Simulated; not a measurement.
**Generalised stacking fault on (111) (glide set) of a Ge-Sn solid solution (48 atoms): support functions against a reference**

Wanted: errors and times of a linear-scaling basis for generalised stacking fault on (111) (glide set) of a Ge-Sn solid solution (48 atoms). A setting counts as converged where the r.m.s. difference of forces stays under 1 % of the r.m.s. force.

Calculated with an electronic-structure code; Kohn-Sham DFT, PBE, PAW (set soft_2), plane waves.

## (1) Starting point

The cell holds 48 atoms: 34 Ge and 14 Sn. Cell: a = 8.334 Å, b = 7.218 Å, c = 20.526 Å, α = 90.0°, β = 88.1°, γ = 90.0°. It derives from Ge and Sn. Diamond-structure Ge lattice (a = 5.8932 Å, the value set for the mixture), cell with z along [111], 2 x 1 x 2 periods; the third cell vector is tilted by 0.167 of 1/2[1-10] and lengthened by 0.1 Å, so the cell holds one fault (glide set); displaced by a Gaussian of 0.01 Å; 14 of 48 Ge sites given to Sn at random (lattice constant by Vegard's rule between Ge and Sn).

What the set-up can't give: The host structure and its lattice constant were typed by rule, without a check against the phase diagram.

## (2) Plane-wave single point

This run is the reference for what follows, at a cutoff of 420 eV.

The input, input.yaml:

```yaml
crystal:
  lattice:
    - [8.33424, 0.0, 0.0]
    - [0.0, 7.21767, 0.0]
    - [0.69449, 0.0, 20.51464]
  atoms:
    - { symbol: Ge, position: [0.75048, 0.50103, 0.02077] }
    - { symbol: Sn, position: [0.73688, 0.4986, 0.14553] }
    - { symbol: Sn, position: [0.73658, 0.83367, 0.1874] }
    - { symbol: Ge, position: [0.72448, 0.83482, 0.31122] }
    - { symbol: Sn, position: [0.25011, 0.50103, 0.01994] }
    - { symbol: Ge, position: [0.23915, 0.49779, 0.14474] }
    - { symbol: Ge, position: [0.23237, 0.83304, 0.18564] }
    - { symbol: Ge, position: [0.22313, 0.83305, 0.31065] }
    - { symbol: Ge, position: [0.49912, 0.99911, 0.02025] }
    - { symbol: Ge, position: [0.4885, 0.00075, 0.14518] }
    - { symbol: Sn, position: [0.48221, 0.33213, 0.1864] }
    - { symbol: Ge, position: [0.47315, 0.33385, 0.31087] }
    - { symbol: Sn, position: [0.46808, 0.6677, 0.35283] }
    - { symbol: Sn, position: [0.45863, 0.66689, 0.477] }
    - { symbol: Ge, position: [0.72011, 0.16778, 0.35196] }
    - { symbol: Ge, position: [0.7092, 0.16841, 0.47635] }
    - { symbol: Ge, position: [0.70599, 0.50112, 0.51825] }
    - { symbol: Ge, position: [0.69727, 0.49768, 0.6422] }
    - { symbol: Ge, position: [0.69119, 0.83282, 0.6847] }
    - { symbol: Ge, position: [0.68166, 0.83268, 0.80758] }
    - { symbol: Ge, position: [0.99848, 0.9994, 0.02117] }
    - { symbol: Sn, position: [0.98903, 0.998, 0.14516] }
    - { symbol: Ge, position: [0.9828, 0.33286, 0.18689] }
    - { symbol: Ge, position: [0.97368, 0.33302, 0.31095] }
    - { symbol: Ge, position: [0.97115, 0.66652, 0.35154] }
    - { symbol: Ge, position: [0.96011, 0.66918, 0.47727] }
    - { symbol: Sn, position: [0.22072, 0.16598, 0.35245] }
    - { symbol: Ge, position: [0.21006, 0.16681, 0.47619] }
    - { symbol: Ge, position: [0.2075, 0.50097, 0.51887] }
    - { symbol: Ge, position: [0.1969, 0.49984, 0.64216] }
    - { symbol: Ge, position: [0.19265, 0.83519, 0.68362] }
    - { symbol: Ge, position: [0.1807, 0.83298, 0.80869] }
    - { symbol: Ge, position: [0.45738, 0.00089, 0.51829] }
    - { symbol: Ge, position: [0.44817, 0.0002, 0.64123] }
    - { symbol: Ge, position: [0.44379, 0.33363, 0.6841] }
    - { symbol: Ge, position: [0.43235, 0.33514, 0.80907] }
    - { symbol: Ge, position: [0.4287, 0.6653, 0.85071] }
    - { symbol: Ge, position: [0.41688, 0.66656, 0.97492] }
    - { symbol: Sn, position: [0.67876, 0.16605, 0.8504] }
    - { symbol: Sn, position: [0.66955, 0.16723, 0.97492] }
    - { symbol: Sn, position: [0.95656, 0.99876, 0.51824] }
    - { symbol: Sn, position: [0.94816, 0.99976, 0.64201] }
    - { symbol: Sn, position: [0.94245, 0.3331, 0.68388] }
    - { symbol: Ge, position: [0.93211, 0.33313, 0.80772] }
    - { symbol: Sn, position: [0.9297, 0.66667, 0.84966] }
    - { symbol: Ge, position: [0.91646, 0.66691, 0.97539] }
    - { symbol: Ge, position: [0.17779, 0.16733, 0.85016] }
    - { symbol: Ge, position: [0.17046, 0.16854, 0.9739] }
kpoints:
  mp_grid: { grid: [2, 2, 1] }
hamiltonian:
  xc: pbe
scf:
  occupations: { method: fermi_dirac, width: 0.025 }
output:
  forces: true
  stress: true
  populations: intrinsic
  dos:
    method: { smearing: { sigma: 0.15 } }
    de: 0.1
    projected: { site_lists: { Ge: [Ge], Sn: [Sn] } }
  eigenvalues: true
  write_density: true
  write_potential: true
  volumetric_format: npy
  elf: true
```

On the command line:

```console
$ dft run input.yaml --threads 4 --pin off --max-ram 8192MiB --backend cpu --events-out ev --progress --plain --runs-dir out
```

Numbers of over 12 decimals in the logs are rounded to 6 here.

Output:

```text
Engine: dft, aarch64-unknown-linux-gnu
Pseudopotentials: kind: paw
Pseudopotential: Ge, paw, valence charge 14, recommended cutoff 420 eV (normal), Ge.paw
Pseudopotential: Sn, paw, valence charge 14, recommended cutoff 420 eV (normal), Sn.paw
[... 5 lines on functional and potentials left out ...]
Crystal: 48 atoms, lattice volume = 1234.033 Å³
Basis set: ecut = 420 eV, 24125 PW (Γ), exchange–correlation on 120×100×288 points (8 copies of the dense FFT grid, shifted against one another)
Bands: 404, of which v1, the nominal top of the filled ones, is band 336 counted from 1 (335 counted from 0)
Symmetry: 1 space group operations
Space group: P1 (ITA 1), of the structure as read, at distance tolerance 1.1e-4 Å
k-points: 4
[... 5 lines on functional and potentials left out ...]
Initial density: superposition of atomic densities (neutral atoms: chi_scale 0, normalization atom), corrected by the library's trained network
Initial wavefunctions: pseudopotential atomic-orbital guess
Functional: x = pbe(κ = 0.804, μ = 0.219515), c = pbe(β = 0.066725)
SCF iter   1: F=—  HF=-230351.529665 eV  |F-HF|=—  |Δ(HF+E_count)|=         —  Δρ=2.43e-3  dr2=1.04e0  ethr=1.77e-3  ⟨swp⟩=6.0  Hψ=5854  notcnv=0  defer=79
preconditioner: auto → LDOS  [insulator: Δε(μ)=0.078 eV  Ē_g=21.549 eV  σ=0.025 eV  W_gap=0.65  n_scr=320 (ndim 8)  ℏωp=27.4 eV  f_vac=0.073  D(μ)=8.16/eV (n_scr^D=26)  ε∞_Penn≈2.6  β→1.0]
SCF iter   2: F=—  HF=-230351.522520 eV  |F-HF|=—  |Δ(HF+E_count)|=   7.15e-3  Δρ=1.76e-3  dr2=7.22e-1  ethr=1.55e-4  ⟨swp⟩=2.2  Hψ=1908  notcnv=0  defer=239
SCF iter   3: F=—  HF=-230351.477906 eV  |F-HF|=—  |Δ(HF+E_count)|=   4.46e-2  Δρ=3.62e-4  dr2=1.27e-2  ethr=1.08e-4  ⟨swp⟩=2.5  Hψ=1624  notcnv=0  defer=239
SCF iter   4: F=—  HF=-230351.477188 eV  |F-HF|=—  |Δ(HF+E_count)|=   7.18e-4  Δρ=1.19e-4  dr2=5.33e-4  ethr=1.90e-6  ⟨swp⟩=2.0  Hψ=1891  notcnv=0  defer=239
SCF iter   5: F=—  HF=-230351.477177 eV  |F-HF|=—  |Δ(HF+E_count)|=   1.11e-5  Δρ=4.28e-5  dr2=9.92e-5  ethr=7.93e-8  ⟨swp⟩=2.0  Hψ=2675  notcnv=0  defer=239
SCF iter   6: F=—  HF=-230351.476764 eV  |F-HF|=—  |Δ(HF+E_count)|=   4.13e-4  Δρ=1.46e-5  dr2=5.57e-6  ethr=1.48e-8  ⟨swp⟩=2.0  Hψ=2461  notcnv=0  defer=239
SCF iter   7: F=—  HF=-230351.476765 eV  |F-HF|=—  |Δ(HF+E_count)|=   7.87e-7  Δρ=5.72e-6  dr2=6.90e-7  ethr=8.29e-10  ⟨swp⟩=2.0  Hψ=2671  notcnv=0  defer=239
SCF iter   8: F=—  HF=-230351.476765 eV  |F-HF|=—  |Δ(HF+E_count)|=   1.31e-7  Δρ=2.09e-6  dr2=1.36e-7  ethr=1.49e-11  ⟨swp⟩=18.5  Hψ=13847  notcnv=0
SCF iter   9: F=-230351.476765 eV  HF=-230351.476765 eV  |F-HF|=1.73e-8  |Δ(HF+E_count)|=   6.61e-9  Δρ=8.85e-7  dr2=2.72e-8  ethr=1.49e-11  ⟨swp⟩=8.0  Hψ=9054  notcnv=0
SCF 1 converged in 9 iterations: F = -230351.476765 eV  dr2 = 2.72e-8
  greatest PAW one-centre occupation: 0.999 electrons in one spin orbital (limit 2), on the Ge atom at site 37 (counted from 0), in its partial waves of l = 2
SCF converged after 9 iterations
Free energy (F): -230351.476765 eV
Harris-Foulkes:  -230351.476765 eV  (|F-HF|=1.73e-8)
Internal energy: -230351.448835 eV  (E = F + TS)
E sigma→0 (E₀):  -230351.462800 eV
Entropy (-TS):   -0.027930 eV (-0.582 meV/atom)
Fermi energy:    8.371731 eV
--- Per-component energies (eV) ---
  E_band       = -6806.156671
  E_kinetic    = 6440.696143
  E_local      = -101241.705951  (includes V_loc(G=0)·N_el)
  E_nonlocal   = 13770.214543
  E_hartree    = 46698.739609
  E_xc         = -7927.496925
  E_vxc        = -3546.533591  (∫ρ·V_xc dr)
  E_paw        = -126594.646635  (= ΣΔE_a)
  E_vpaw       = -15626.316603  (= ΣTr[D̂ρ^β])
  E_aug_tail   = 0.010915  (compensation charges beyond the density's cutoff)
  E_ewald      = -61497.260534
  E_smearing   = -0.027930  (= −TS)
  E_closure    = -0.000000  (closes the sum)
  Σ components = -230351.476765   (vs F -230351.476765, Δ=0.00e0)
--- Forces (eV/Å), atoms counted from 1 ---
  atom   1  Ge    -5.10623053    -3.58303853     2.18434834
  atom   2  Sn     1.27251844    -0.61488590    -1.24462792
  atom   3  Sn    -1.54350028     0.65988420     0.98770412
  atom   4  Ge     0.80888944     0.48349773     0.90012738
  atom   5  Sn    -8.82926182    -6.84682036     4.75262377
  atom   6  Ge    -1.37554988     0.67853078     0.70162333
  atom   7  Ge     1.40593687    -0.74555694     0.51715394
  atom   8  Ge    -0.97798297    -0.54648189    -0.96542596
  atom   9  Ge    -8.47702969    -6.64872596     4.96572713
  atom  10  Ge    -1.08991684    -0.86445982    -0.88344988
  atom  11  Sn    -1.17226664    -0.84969621     0.68183966
  atom  12  Ge     1.00771380    -0.53966227     0.33583200
  atom  13  Sn     0.23912934    -0.02563886    -1.79596337
  atom  14  Sn     0.15722946     0.08125163     1.72397589
[...]
atom  47  Ge     0.11929980    -0.01985569    -0.05528958
  atom  48  Ge     4.23729964     2.28383021    -2.40816863
  max |Σ_I F_I| component: 2.92e-6 eV/Å
--- Stress (GPa, compression-positive) ---
        9.169347       3.570774      -3.372870
        3.570774       6.982328      -2.530629
       -3.372870      -2.530629       7.089816
  P = ⅓ Tr σ = 7.7472 GPa (77.472 kbar)
--- Band table (eV) ---
  k-point 0: bands = ["-16.9716", "-16.9051", "-16.8637", "-16.7438", [... 388 levels ...], "12.7368", "12.8552", "12.8963", "12.9466", "12.9870", "13.0556", "13.0834", "13.1155", "13.1444", "13.2533", "13.2843", "13.3064"]
[...]
--- intrinsic populations: 48 sites ---
  site symbol       q [e]
     0     Ge     14.1429
     1     Sn     13.8540
     2     Sn     13.8523
[...]
47     Ge     14.0675
  spilling = 0.000000 (of n_electrons = 672.000000)
```

Run time: 88 s. Hardware: 4 threads of Arm Neoverse V2, shared host; peak memory 5.4 GiB.

In the SCF lines HF is the Harris–Foulkes energy and dr2 the Hartree energy of the density residual, in eV; the loop may stop once dr2 is under the threshold and the program's other checks hold. Hψ counts applications of the Hamiltonian.

The program notes that it cut back its work space to fit the memory limit.

Read from the output:

```
free energy                             : -230351.4768 eV
free energy per atom                    : -4798.9891 eV/atom
SCF cycles                              : 9
pressure                                : 7.747 GPa
r.m.s. force component                  : 2.354 eV/Å
longest force                           : 13.25 eV/Å
Fermi energy                            : 8.372 eV
levels partly filled by over 2 per cent : 5
```

The r.m.s. force component of 2.4 eV/Å and the pressure of 7.7 GPa set the scale for the differences below.

## (3) Support functions medium

With localised support functions most steps grow linearly with size, though the diagonalisation grows faster unless the density matrix is cut; this run measures error and cost at this size. The level medium gives here a grid of 48×36×90 points and a radius of 4.41 Å.

This step: Kohn-Sham DFT, PBE, PAW (set soft_2), localised support functions (medium).

input.yaml, the sections that differ from step 2:

```yaml
scf:
  occupations: { method: fermi_dirac, width: 0.025 }
  eigensolver: { kind: { support_functions: { accuracy: medium } } }
  mixing: { beta: 0.4 }
  max_iter: 150
output:
  forces: true
# crystal, kpoints, hamiltonian: as in step 2
```

Output:

```text
Warning: scf.eigensolver.kind.support_functions: disabling space-group detection — the functions' gradient is summed over unrotated k-points, so no spatial operation reduces the k-mesh or symmetrises the density; time reversal is kept, so that k and −k are solved as one point where they differ and the mesh holds both, and exact exchange and, on two spinor components, a DFT+U term hold to it where the run has them: [...]
settings of this run that can trade accuracy for cost: scf.eigensolver.kind.support_functions [...]
[...]
Crystal: 48 atoms, lattice volume = 1234.033 Å³
Basis set: ecut = 420 eV, 24125 PW (Γ), exchange–correlation on 120×100×288 points (8 copies of the dense FFT grid, shifted against one another)
Bands: 404, of which v1, the nominal top of the filled ones, is band 336 counted from 1 (335 counted from 0)
Symmetry: 1 space group operations
k-points: 4
[...]
Eigensolver: Support functions (medium, 48×36×90 points, laid for a spacing of at most 0.228497 Å, radius 4.405857 Å, 2 species' potentials softened for the grid, 2 wholly corrected for its errors in the mean over positions, 2 with the egg-box correction, energy correction by stochastic trace)
[...]
SCF iter   1: F=—  HF=-230322.052314 eV  |F-HF|=—  |Δ(HF+E_count)|=         —  Δρ=2.82e-2  dr2=8.55e0  ethr=1.00e-1
[...]
SCF iter  16: F=—  HF=-230351.531679 eV  |F-HF|=—  |Δ(HF+E_count)|=   5.74e-4  Δρ=1.23e-5  dr2=2.33e-6  ethr=1.54e-9  κ⁻¹=2.8e-5(r=7)
SCF iter  17: F=-230351.532192 eV  HF=-230351.532192 eV  |F-HF|=2.42e-7  |Δ(HF+E_count)|=   5.13e-4  Δρ=7.07e-6  dr2=7.55e-7  ethr=3.47e-10
SCF 1 converged in 17 iterations: F = -230351.546246 eV  dr2 = 7.55e-7
[...]
SCF converged after 17 iterations
Stability not checked: this state was not tested for a lower state beside it, because the mixer in use, unlike msr1, does not test its closes by its own steps (another_mixer; see scf.mixing.algorithm and scf.lower_state_search)
Free energy (F): -230351.546246 eV
[...]
Internal energy: -230351.518385 eV  (E = F + TS)
E sigma→0 (E₀):  -230351.532315 eV
Entropy (-TS):   -0.027861 eV (-0.580 meV/atom)
Fermi energy:    8.371827 eV
[...]
Σ components = -230351.546246   (vs F -230351.546246, Δ=0.00e0)
--- Forces (eV/Å), atoms counted from 1 ---
  atom   1  Ge    -5.10422725    -3.58098204     2.18212465
  atom   2  Sn     1.27287324    -0.61471080    -1.24424288
  atom   3  Sn    -1.54428063     0.65921426     0.98796595
  atom   4  Ge     0.80828266     0.48307950     0.90008940
[...]
atom  48  Ge     4.23591170     2.28301410    -2.40744525
  max |Σ_I F_I| component: 2.30e-3 eV/Å
--- Band table (eV) ---
[...]
guard bands above this table: 59 of the run's 404 bands (output.publish_guard_bands: true publishes all)
[...]
```

Run time: 2.4 min. Hardware: 4 threads; peak memory 3.4 GiB; 9.1 min of CPU time.

The program notes that the band table was not solved further than the SCF left it and it switched symmetry off.

Keys that differ from the reference: support_functions.accuracy = "medium", scf.max_iter = 150 and scf.mixing.beta = 0.4.

Forces differ from the reference by 1.2 meV/Å r.m.s., 0.050 % of their size, well within a tolerance of 1 %; the energy by -1.4 meV/atom. It took 2.4 min and 17 cycles; the reference's time can't be set against it, since the two runs asked for unlike analyses. The two runs also began from different starting densities, which bears on cycles and time.

## (4) Support functions low

The level low is asked for. Here it resolves to the same grid and radius as in the run with support functions medium, so the basis is not new.

This step: Kohn-Sham DFT, PBE, PAW (set soft_2), localised support functions (low).

input.yaml, the sections that differ from step 3:

```yaml
scf:
  occupations: { method: fermi_dirac, width: 0.025 }
  eigensolver: { kind: { support_functions: { accuracy: low } } }
  mixing: { beta: 0.4 }
  max_iter: 150
# crystal, kpoints, hamiltonian, output: as in step 3
```

Output:

```text
[...]
Crystal: 48 atoms, lattice volume = 1234.033 Å³
Basis set: ecut = 420 eV, 24125 PW (Γ), exchange–correlation on 120×100×288 points (8 copies of the dense FFT grid, shifted against one another)
Bands: 404, of which v1, the nominal top of the filled ones, is band 336 counted from 1 (335 counted from 0)
Symmetry: 1 space group operations
k-points: 4
[...]
Eigensolver: Support functions (low, 48×36×90 points, laid for a spacing of at most 0.228497 Å, radius 4.405857 Å, 2 species' potentials softened for the grid, 2 wholly corrected for its errors in the mean over positions, 2 with the egg-box correction, energy correction by stochastic trace)
[...]
SCF iter   1: F=—  HF=-230322.052314 eV  |F-HF|=—  |Δ(HF+E_count)|=         —  Δρ=2.82e-2  dr2=8.55e0  ethr=1.00e-1
[...]
SCF iter  15: F=—  HF=-230351.531104 eV  |F-HF|=—  |Δ(HF+E_count)|=   6.64e-4  Δρ=3.54e-5  dr2=1.04e-5  ethr=5.92e-9  κ⁻¹=5.9e-6(r=7)
SCF iter  16: F=-230351.531680 eV  HF=-230351.531679 eV  |F-HF|=1.59e-6  |Δ(HF+E_count)|=   5.74e-4  Δρ=1.23e-5  dr2=2.33e-6  ethr=1.54e-9
SCF 1 converged in 16 iterations: F = -230351.546233 eV  dr2 = 2.33e-6
[...]
SCF converged after 16 iterations
[...]
Free energy (F): -230351.546233 eV
[...]
Internal energy: -230351.518370 eV  (E = F + TS)
E sigma→0 (E₀):  -230351.532301 eV
Entropy (-TS):   -0.027863 eV (-0.580 meV/atom)
Fermi energy:    8.371797 eV
[...]
Σ components = -230351.546233   (vs F -230351.546233, Δ=0.00e0)
--- Forces (eV/Å), atoms counted from 1 ---
  atom   1  Ge    -5.10424611    -3.58104108     2.18211855
  atom   2  Sn     1.27285903    -0.61467868    -1.24418215
  atom   3  Sn    -1.54427579     0.65920541     0.98796713
  atom   4  Ge     0.80827237     0.48307065     0.90009243
[...]
atom  48  Ge     4.23594306     2.28304795    -2.40745639
  max |Σ_I F_I| component: 2.44e-3 eV/Å
--- Band table (eV) ---
[...]
```

Run time: 2.2 min. Hardware: 4 threads; peak memory 3.4 GiB; 8.5 min of CPU time.

Keys that differ from the reference: support_functions.accuracy = "low", scf.max_iter = 150 and scf.mixing.beta = 0.4.

Forces differ from the reference by 1.2 meV/Å r.m.s., 0.050 % of their size, well within a tolerance of 1 %; the energy by -1.4 meV/atom. It took 2.2 min and 16 cycles; the reference's time can't be set against it, since the two runs asked for unlike analyses. The two runs also began from different starting densities, which bears on cycles and time.

## (5) Support functions high

With localised support functions most steps grow linearly with size, though the diagonalisation grows faster unless the density matrix is cut; this run measures error and cost at this size. The level high gives here a grid of 48×48×120 points and a radius of 5.27 Å.

This step: Kohn-Sham DFT, PBE, PAW (set soft_2), localised support functions (high).

input.yaml, the sections that differ from step 4:

```yaml
scf:
  occupations: { method: fermi_dirac, width: 0.025 }
  eigensolver: { kind: { support_functions: { accuracy: high } } }
  mixing: { beta: 0.4 }
  max_iter: 150
# crystal, kpoints, hamiltonian, output: as in step 4
```

Output:

```text
[...]
Crystal: 48 atoms, lattice volume = 1234.033 Å³
Basis set: ecut = 420 eV, 24125 PW (Γ), exchange–correlation on 120×120×300 points (8 copies of the dense FFT grid, shifted against one another)
Bands: 404, of which v1, the nominal top of the filled ones, is band 336 counted from 1 (335 counted from 0)
Symmetry: 1 space group operations
k-points: 4
[...]
Eigensolver: Support functions (high, 48×48×120 points, laid for a spacing of at most 0.186952 Å, radius 5.273004 Å, 0 species' potentials softened for the grid, 2 wholly corrected for its errors in the mean over positions, 2 with the egg-box correction, energy correction by stochastic trace)
[...]
SCF iter   1: F=—  HF=-230323.104451 eV  |F-HF|=—  |Δ(HF+E_count)|=         —  Δρ=2.80e-2  dr2=8.53e0  ethr=1.00e-1
[...]
SCF iter  19: F=—  HF=-230351.546087 eV  |F-HF|=—  |Δ(HF+E_count)|=   8.03e-5  Δρ=2.22e-6  dr2=1.61e-7  ethr=4.27e-11  κ⁻¹=1.5e-5(r=7)
SCF iter  20: F=-230351.546159 eV  HF=-230351.546160 eV  |F-HF|=3.75e-8  |Δ(HF+E_count)|=   7.24e-5  Δρ=1.28e-6  dr2=7.68e-8  ethr=2.39e-11
SCF 1 converged in 20 iterations: F = -230351.547899 eV  dr2 = 7.68e-8
[...]
SCF converged after 20 iterations
[...]
Free energy (F): -230351.547899 eV
[...]
Internal energy: -230351.519989 eV  (E = F + TS)
E sigma→0 (E₀):  -230351.533944 eV
Entropy (-TS):   -0.027910 eV (-0.581 meV/atom)
Fermi energy:    8.371436 eV
[...]
Σ components = -230351.547899   (vs F -230351.547899, Δ=0.00e0)
--- Forces (eV/Å), atoms counted from 1 ---
  atom   1  Ge    -5.09661338    -3.57473431     2.17771524
  atom   2  Sn     1.27232788    -0.61472835    -1.24451863
  atom   3  Sn    -1.54329492     0.65975099     0.98746161
  atom   4  Ge     0.80835463     0.48312063     0.89974323
[...]
atom  48  Ge     4.23166850     2.27938381    -2.40392258
  max |Σ_I F_I| component: 4.03e-4 eV/Å
--- Band table (eV) ---
[...]
```

The job ended after 7 min (4 threads; peak memory 5.9 GiB).

Keys that differ from the reference: support_functions.accuracy = "high", scf.max_iter = 150 and scf.mixing.beta = 0.4.

Forces differ from the reference by 3.0 meV/Å r.m.s., 0.13 % of their size, well within a tolerance of 1 %; the energy by -1.5 meV/atom. It took 7 min and 20 cycles; the reference's time can't be set against it, since the two runs asked for unlike analyses. The two runs also began from different starting densities, which bears on cycles and time.

(Continued in part 2 of 3.)

[Logs are printed without paths, hosts, clocks, repeated set-up lines and the standing remarks that a program may print on its own settings, such as how far it seeks lower states.]

[Hosts, paths, dates, database ids (printed as entryN), source tags and the programs' standing remarks are cut or masked in the printed files.]
